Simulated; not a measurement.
## Tc of YSiB in the AlB2 type from its phonons

Aim: the phonon-mediated transition temperature of YSiB in the AlB2 type at ambient pressure, over a range of μ*. The cell shown first is a relaxed one, from steps not shown here.

Calculated with an electronic-structure code; DFT PBE, scalar-relativistic, plane waves, PAW; PAW set soft_1.

The structure was built from a prototype and need not be the compound's stable phase.

**1. The cell after earlier relaxation steps**

Symmetry: P-6m2, No. 187, hexagonal system. Conventional cell: a = 3.561 Å, b = 3.561 Å, c = 4.115 Å, α = 90.00°, β = 90.00°, γ = 120.00°. Nearest to Y lie 6 B at 2.91 Å and 6 Si at 2.91 Å. B has 3 Si at 2.06 Å and 6 Y at 2.91 Å nearest. Si has 3 B at 2.06 Å and 6 Y at 2.91 Å nearest. Farther neighbours are not listed.

**2. Coupling and resistivity: q 3×3×2, k 9×9×6, scattering 12×12×8**

The run that gives the couplings also evaluates McMillan's and Allen and Dynes's formulas and, where asked, the Eliashberg equations, over a range of μ*.

Input file input.yaml:

```yaml
crystal:
  lattice:
    - [3.561166993, -2.5429e-06, 0.0]
    - [-1.7805812943, 3.0840623545, 0.0]
    - [0.0, 0.0, 4.114995895]
  atoms:
    - { symbol: "Y", position: [0.0, 0.0, 0.0] }
    - { symbol: B, position: [0.3333333333, 0.6666666667, 0.5] }
    - { symbol: Si, position: [0.6666666667, 0.3333333333, 0.5] }
kpoints:
  mp_grid: { grid: [9, 9, 6] }
hamiltonian:
  xc: pbe
  pseudopotentials: { kind: paw, paw: { folder: soft_1 } }
scf:
  occupations: { method: methfessel_paxton, width: 0.2 }
output:
  eigenvalues: true
phonons:
  method: dfpt
  qmesh: [3, 3, 2]
  temperatures: { t_max: 1000, t_step: 50 }
  qpath:
    path:
      - [[0.0, 0.0, 0.0], [0.5, 0.0, 0.0], [0.33333333, 0.33333333, 0.0], [0.0, 0.0, 0.0], [0.0, 0.0, 0.5], [0.5, 0.0, 0.5], [0.33333333, 0.33333333, 0.5], [0.0, 0.0, 0.5]]
      - [[0.5, 0.0, 0.5], [0.5, 0.0, 0.0]]
      - [[0.33333333, 0.33333333, 0.5], [0.33333333, 0.33333333, 0.0]]
    npoints: 10
  electrical_resistivity:
    mesh: [12, 12, 8]
    temperatures: [20.0, 50.0, 77.0, 100.0, 150.0, 200.0, 300.0, 400.0, 600.0, 800.0]
  superconductivity: { mesh: [12, 12, 8] }
```

The run is started by

```sh
dft run input.yaml --threads 4 --pin off --max-ram 12288MiB --backend cpu --events-out ev --progress --plain --runs-dir out
```

Numbers of over 12 decimals in the logs are rounded to 6 here.

Output:

```text
Warning: phonons: the dynamical matrix that this run interpolates holds no multipole term above the dipole-dipole one, and a site of this crystal is no centre of inversion, so its interpolated transverse optical and acoustic branches and sound speeds can stay off near Gamma, and the density of states and the thermodynamics with them. What a run solves at a wave vector of phonons.qpoints, Gamma apart, where the deck admits one, is free of this, and under fd what a larger phonons.supercell samples
Engine: dft, x86_64-unknown-linux-gnu
Pseudopotentials: kind: paw
Pseudopotential: Y, paw, valence charge 11, recommended cutoff 420 eV (normal), soft_1/Y.paw
Pseudopotential: B, paw, valence charge 3, recommended cutoff 420 eV (normal), soft_1/B.paw
Pseudopotential: Si, paw, valence charge 4, recommended cutoff 420 eV (normal), soft_1/Si.paw
Functional definition: PBE
  parameter kappa = 0.804
  parameter beta = 0.066725
  exchange = pbe_x(kappa = kappa, mu = beta*pi^2/3)
  correlation = pbe_c(beta = beta)
Crystal: 3 atoms, lattice volume = 45.194 Å³
Basis set: ecut = 420 eV, 859 PW (Γ), exchange–correlation on 48×48×60 points (8 copies of the dense FFT grid, shifted against one another)
Bands: 13, of which v1, the nominal top of the filled ones, is band 9 counted from 1 (8 counted from 0)
Symmetry: 12 space group operations
k-points: 48 of 486 (time reversal used)
Non-local potential: Y, projectors of the file, l = 0: 3, l = 1: 2, l = 2: 2, l = 3: 1
Non-local potential: B, projectors of the file, l = 0: 2, l = 1: 2, l = 2: 1
Non-local potential: Si, projectors of the file, l = 0: 2, l = 1: 2, l = 2: 1
PAW form: soft (Blöchl's): semilocal exchange-correlation on the pseudo side does not see the compensation charge
PAW one-centre angular grid: Y, 590 points (default); XC on 64 Gauss nodes
PAW one-centre angular grid: B, 110 points (default); XC on 64 Gauss nodes
PAW one-centre angular grid: Si, 110 points (default); XC on 64 Gauss nodes
Initial density: superposition of atomic densities (chi_scale 0.1, normalization cell, long waves kept (reshape's long-wave potential 0.00 eV rms))
Initial wavefunctions: pseudopotential atomic-orbital guess
Functional: x = pbe(κ = 0.804, μ = 0.219515), c = pbe(β = 0.066725)
SCF iter   1: F=—  HF=-4642.724109 eV  |F-HF|=—  |Δ(HF+E_count)|=         —  Δρ=4.09e-2  dr2=1.05e0  ethr=3.10e-3  ⟨swp⟩=5.1  Hψ=3759  notcnv=0
preconditioner: auto → none  [insulator: Δε(μ)=0.157 eV  Ē_g=8.140 eV  σ=0.200 eV  W_gap=0.57  n_scr=8 (ndim 8)  ℏωp=17.5 eV  f_vac=0.000  D(μ)=0.63/eV (n_scr^D=2)  ε∞_Penn≈5.6]
SCF iter   2: F=—  HF=-4642.461160 eV  |F-HF|=—  |Δ(HF+E_count)|=   2.63e-1  S|Δr|=    0.00e0  Δρ=1.68e-2  dr2=1.56e-1  ethr=3.10e-3  ⟨swp⟩=2.4  Hψ=1429  notcnv=0
SCF iter   3: F=—  HF=-4642.425604 eV  |F-HF|=—  |Δ(HF+E_count)|=   3.56e-2  S|Δr|=    0.00e0  Δρ=7.90e-3  dr2=2.27e-2  ethr=8.67e-4  ⟨swp⟩=2.0  Hψ=997  notcnv=0
SCF iter   4: F=—  HF=-4642.422757 eV  |F-HF|=—  |Δ(HF+E_count)|=   2.85e-3  S|Δr|=    0.00e0  Δρ=3.07e-3  dr2=4.01e-3  ethr=1.26e-4  ⟨swp⟩=1.3  Hψ=976  notcnv=0
SCF iter   5: F=—  HF=-4642.421936 eV  |F-HF|=—  |Δ(HF+E_count)|=   8.20e-4  S|Δr|=    0.00e0  Δρ=5.82e-4  dr2=9.68e-5  ethr=2.23e-5  ⟨swp⟩=2.0  Hψ=873  notcnv=0
SCF iter   6: F=—  HF=-4642.421951 eV  |F-HF|=—  |Δ(HF+E_count)|=   1.43e-5  S|Δr|=    0.00e0  Δρ=8.80e-5  dr2=1.26e-6  ethr=5.38e-7  ⟨swp⟩=2.5  Hψ=959  notcnv=0
SCF iter   7: F=—  HF=-4642.421954 eV  |F-HF|=—  |Δ(HF+E_count)|=   3.66e-6  S|Δr|=    0.00e0  Δρ=9.55e-6  dr2=1.29e-8  ethr=6.99e-9  ⟨swp⟩=2.1  Hψ=940  notcnv=0
SCF iter   8: F=—  HF=-4642.421954 eV  |F-HF|=—  |Δ(HF+E_count)|=   1.87e-8  S|Δr|=    0.00e0  Δρ=8.03e-7  dr2=1.21e-10  ethr=7.14e-11  ⟨swp⟩=2.0  Hψ=1030  notcnv=0
SCF iter   9: F=-4642.421954 eV  HF=-4642.421954 eV  |F-HF|=1.82e-12  |Δ(HF+E_count)|=  8.64e-11  S|Δr|=    0.00e0  Δρ=6.60e-8  dr2=1.40e-12  ethr=1.00e-12  ⟨swp⟩=5.9  Hψ=2587  notcnv=0
SCF 1 converged in 9 iterations: F = -4642.421954 eV  dr2 = 1.40e-12
  greatest PAW one-centre occupation: 0.992 electrons in one spin orbital (limit 2), on the Y atom at site 0 (counted from 0), in its partial waves of l = 0
Initial density: read from a saved state, or passed on in memory by an earlier SCF of this step, an earlier step, the calling program or the single point that the run made first
iter 1 solved again at ethr=1.03e-7 eV; its pass at ethr=3.10e-3 eV (dr2=1.85e-5 eV) is discarded
[...]
eigensolver tolerance schedule: the retry pair's looser diagonalisation over-reported the residual by 340712.53 of it (diagonalisation noise at an unbounded share of the residual, at the tolerance the schedule requests for it); recorded, not acted on — ethr = c·dr2/N_el stays at c = 1.0e-1
preconditioner: auto → none  [insulator: Δε(μ)=0.147 eV  Ē_g=7.960 eV  σ=0.200 eV  W_gap=0.52  n_scr=8 (ndim 8)  ℏωp=17.5 eV  f_vac=0.000  D(μ)=0.63/eV (n_scr^D=2)  ε∞_Penn≈5.8]
[...]
SCF iter   4: F=-4642.421954 eV  HF=-4642.421954 eV  |F-HF|=3.64e-12  |Δ(HF+E_count)|=  1.82e-12  S|Δr|=    0.00e0  Δρ=1.08e-7  dr2=5.51e-12  ethr=1.00e-12  ⟨swp⟩=2.5  Hψ=1306  notcnv=0
SCF 2 converged in 4 iterations: F = -4642.421954 eV  dr2 = 5.51e-12
phonons: the bands overlap, so this run is a metal and interpolates without the dipole-dipole term. If the crystal is really an insulator or semiconductor, its LO-TO splitting is missing
NSCF: frozen V_eff on 48 k-points
NSCF: frozen V_eff on 164 k-points
DFPT response loops at q = (0, 0, 0) (fractional): preconditioner auto → Kerker (q_TF=auto, 2.340 Å⁻¹) (partly filled bands, converged f_vac=0.000); β = 1.00, the filter's whole step (`scf.mixing.beta` (0.50) is not read by the response loops under this deck's `scf.mixing.preconditioner`; to damp them name `kerker` or `kerker_dos`, under which they read `scf.mixing.beta`, and type it under 1.00, their step now; both keys bind the ground state too); Broyden in place of MSR1
NSCF: frozen V_eff on 328 k-points
DFPT response loops at q = (0, 0, -0.5) (fractional): mixed as the last ones told, above
NSCF: frozen V_eff on 648 k-points
DFPT response loops at q = (0, 0.333333, 0) (fractional): mixed as the last ones told, above
NSCF: frozen V_eff on 648 k-points
DFPT response loops at q = (0, 0.333333, -0.5) (fractional): mixed as the last ones told, above
NSCF: frozen V_eff on 648 k-points
DFPT response loops at q = (0.333333, 0.333333, 0) (fractional): mixed as the last ones told, above
NSCF: frozen V_eff on 648 k-points
DFPT response loops at q = (0.333333, 0.333333, -0.5) (fractional): mixed as the last ones told, above
[...]
77.00     9.0106e-1              no     7.9978e-1     7.9978e-1      1.1036e0        1.1755e0         8.9403e-1
    100.00      1.9029e0              no      1.6698e0      1.6698e0      2.3691e0        2.2619e0          1.8746e0
    150.00      4.7128e0              no      4.0899e0      4.0899e0      5.9588e0        5.1236e0          4.6604e0
    200.00      7.8410e0              no      6.7896e0      6.7896e0      9.9436e0        8.2562e0          7.7836e0
    300.00      1.4267e1              no      1.2344e1      1.2344e1      1.8113e1        1.4757e1          1.4195e1
    400.00      2.0646e1              no      1.7796e1      1.7796e1      2.6345e1        2.1416e1          2.0547e1
    600.00      3.3178e1              no      2.8210e1      2.8210e1      4.3116e1        3.5440e1          3.2989e1
    800.00      4.5470e1              no      3.8040e1      3.8040e1      6.0330e1        5.0568e1          4.5136e1
  mean free path at 20 K (of a tensor a third of its trace): 332803 nm by what each carries, 233061 by the Fermi surface alone
  Hall coefficient in a weak field at 20 K (a third of the trace): 7.601e-10 m³/C (how far it moves between the two finest meshes is not known); by each state's relaxation time: -6.414e-11 m³/C; by a constant relaxation time: -1.238e-9 m³/C
  mean free path at 50 K (of a tensor a third of its trace): 1984 nm by what each carries, 1610 by the Fermi surface alone
  Hall coefficient in a weak field at 50 K (a third of the trace): -1.220e-9 m³/C (how far it moves between the two finest meshes is not known); by each state's relaxation time: -1.250e-9 m³/C; by a constant relaxation time: -1.238e-9 m³/C
  mean free path at 77 K (of a tensor a third of its trace): 394 nm by what each carries, 329 by the Fermi surface alone
  Hall coefficient in a weak field at 77 K (a third of the trace): -1.366e-9 m³/C (how far it moves between the two finest meshes is not known); by each state's relaxation time: -1.287e-9 m³/C; by a constant relaxation time: -1.241e-9 m³/C
  mean free path at 100 K (of a tensor a third of its trace): 181 nm by what each carries, 156 by the Fermi surface alone
  Hall coefficient in a weak field at 100 K (a third of the trace): -1.344e-9 m³/C (how far it moves between the two finest meshes is not known); by each state's relaxation time: -1.237e-9 m³/C; by a constant relaxation time: -1.244e-9 m³/C
  mean free path at 150 K (of a tensor a third of its trace): 69.7 nm by what each carries, 63.3 by the Fermi surface alone
  Hall coefficient in a weak field at 150 K (a third of the trace): -1.267e-9 m³/C (how far it moves between the two finest meshes is not known); by each state's relaxation time: -1.152e-9 m³/C; by a constant relaxation time: -1.251e-9 m³/C
  mean free path at 200 K (of a tensor a third of its trace): 40.9 nm by what each carries, 38.1 by the Fermi surface alone
  Hall coefficient in a weak field at 200 K (a third of the trace): -1.221e-9 m³/C (how far it moves between the two finest meshes is not known); by each state's relaxation time: -1.110e-9 m³/C; by a constant relaxation time: -1.257e-9 m³/C
  mean free path at 300 K (of a tensor a third of its trace): 22.1 nm by what each carries, 20.9 by the Fermi surface alone
  Hall coefficient in a weak field at 300 K (a third of the trace): -1.183e-9 m³/C (how far it moves between the two finest meshes is not known); by each state's relaxation time: -1.078e-9 m³/C; by a constant relaxation time: -1.267e-9 m³/C
  mean free path at 400 K (of a tensor a third of its trace): 15.2 nm by what each carries, 14.5 by the Fermi surface alone
  Hall coefficient in a weak field at 400 K (a third of the trace): -1.177e-9 m³/C (how far it moves between the two finest meshes is not known); by each state's relaxation time: -1.072e-9 m³/C; by a constant relaxation time: -1.271e-9 m³/C
  mean free path at 600 K (of a tensor a third of its trace): 9.60 nm by what each carries, 9.06 by the Fermi surface alone
  Hall coefficient in a weak field at 600 K (a third of the trace): -1.201e-9 m³/C (how far it moves between the two finest meshes is not known); by each state's relaxation time: -1.085e-9 m³/C; by a constant relaxation time: -1.266e-9 m³/C
  mean free path at 800 K (of a tensor a third of its trace): 7.17 nm by what each carries, 6.65 by the Fermi surface alone
  Hall coefficient in a weak field at 800 K (a third of the trace): -1.227e-9 m³/C (how far it moves between the two finest meshes is not known); by each state's relaxation time: -1.093e-9 m³/C; by a constant relaxation time: -1.239e-9 m³/C
  the resistivity times a path that all electrons share, by the Fermi surface of the deck's mesh alone (a third of the trace): 2.917e-15 Ω·m²
  not converged in the mesh (λ; λ_tr; the resistivity at 20 K by 64.95 %; the resistivity at 50 K by 36.71 %; the resistivity at 77 K by 49.76 %; the resistivity at 100 K by 50.65 %; the resistivity at 150 K by 47.25 %; the resistivity at 200 K by 44.49 %; the resistivity at 300 K by 40.47 %; the resistivity at 400 K by 36.77 %; the resistivity at 600 K by 29.57 %; the resistivity at 800 K by 23.47 %): between neighb [...]
  vibrations of 18 cells: unjudged by the run; compare a larger repeat
  the changes of the potential over all sites missed a rigid shift's by 0.00 % (the site terms' by 0.01 %)
  at the force constants' own smearing the fine mesh and the k-points of their solves give squared frequencies that differ by 4.1 % of the larger at the most, at (0, 0.3333, 0)
--- Superconductivity: potentials and phonons of a 3×3×2 supercell ---
           mesh         λ    ħω_log (meV)  μ* declared at (meV)
        12×12×8    0.1734          31.384               40.345
          6×6×4    0.2386          31.556               40.624
  λ by the species' shares of the modes' patterns: Y 0.0692, B 0.0565, Si 0.0477
  with the Fermi level up to 83.5 meV (the hardest mode) off, states and modes as they are: density of states 0.1898 to 0.2586 /eV of one spin and cell, λ 0.1543 to 0.2161
  transition temperature on the deck's mesh (K), isotropic and anisotropic, restricted to the Fermi surface (FSR) and over the full bandwidth (FBW), and the last with the density of states resolved in a narrower window:
        μ*   McMillan   Allen–Dynes      iso. FSR      iso. FBW    aniso. FSR    aniso. FBW  narrow window
      0.08      0.000         0.000    none_found    none_found    none_found    none_found     none_found
      0.10      0.000         0.000    none_found    none_found    none_found    none_found     none_found
      0.12      0.000         0.000    none_found    none_found    none_found    none_found     none_found
      0.13      0.000         0.000    none_found    none_found    none_found    none_found     none_found
      0.14      0.000         0.000    none_found    none_found    none_found    none_found     none_found
      0.16          -             -    none_found    none_found    none_found    none_found     none_found
      0.20          -             -    none_found    none_found    none_found    none_found     none_found
  none_found: no transition down to 0.1 K
  isotope coefficients −∂ln Tc/∂ln M under μ* = 0.13, the force constants as they are, of the isotropic transitions restricted to the Fermi surface and over the full bandwidth: Y - and -, B - and -, Si - and -
  not converged in the mesh (λ): between neighbouring meshes, the two finest first, λ moves by 37.62 % and the anisotropic transition temperature over the full bandwidth at μ* = 0.13 by nothing (neither mesh has one); converged means that the two finest part by at most 2.00 % and 5.00 %
  vibrations of 18 cells: unjudged by the run; compare a larger repeat
  the changes of the potential over all sites missed a rigid shift's by 0.00 % (the site terms' by 0.01 %)
  at the force constants' own smearing the fine mesh and the k-points of their solves give squared frequencies that differ by 4.1 % of the larger at the most, at (0, 0.3333, 0)
[key lines of the parts left out:]
SCF converged after 9 iterations
Free energy (F): -4642.421954 eV
Fermi energy:    12.448581 eV
```

It took 2.9 min on 4 threads of AMD EPYC 9B14 (Zen 4), shared host; peak memory 2.5 GiB.

This step gave:

- volume per atom: 15.06 Å³/atom
- metallic on mesh: yes
- gap on the k-mesh: 0 eV
- zero point energy: 0.1877 eV/cell
- share of imaginary modes in the plain interpolation between solved wavevectors: 0
- highest frequency, solved or plainly interpolated: 672.3 cm⁻¹
- Debye temperature (second moment): 709 K
- resistivity at 300 K: 14.27 μΩ cm, mean of the axes
- coupling constant λ: 0.1734
- density of states at the Fermi level: 0.2105 states/eV a spin and cell
- log mean phonon energy ħω_log: 31.38 meV
- transport coupling constant λ_tr: 0.1694, 0.1694, 0.1941 (xx, yy, zz)
- Drude plasma energy: 3.698, 3.698, 3.326 eV (xx, yy, zz)
- resistivity times mean free path: 28.09, 28.09, 31.31 × 10⁻¹⁶ Ω m² (xx, yy, zz)
- second-moment phonon energy ħω₂: 40.34 meV

An empty cell: under 1 mK by a formula, or no transition down to the floor of the Eliashberg search. Transition temperatures:

```csv
μ*,McMillan Tc (K),Allen–Dynes Tc (K)
0.08,-,-
0.1,-,-
0.12,-,-
0.13,-,-
0.14,-,-
0.16,-,-
0.2,-,-
```

[end of part 1 of 2]

[Logs are printed without paths, hosts, clocks, repeated set-up lines and the standing remarks that a program may print on its own settings, such as how far it seeks lower states.]

[Hosts, paths, dates, database ids (printed as entryN), source tags and the programs' standing remarks are cut or masked in the printed files.]
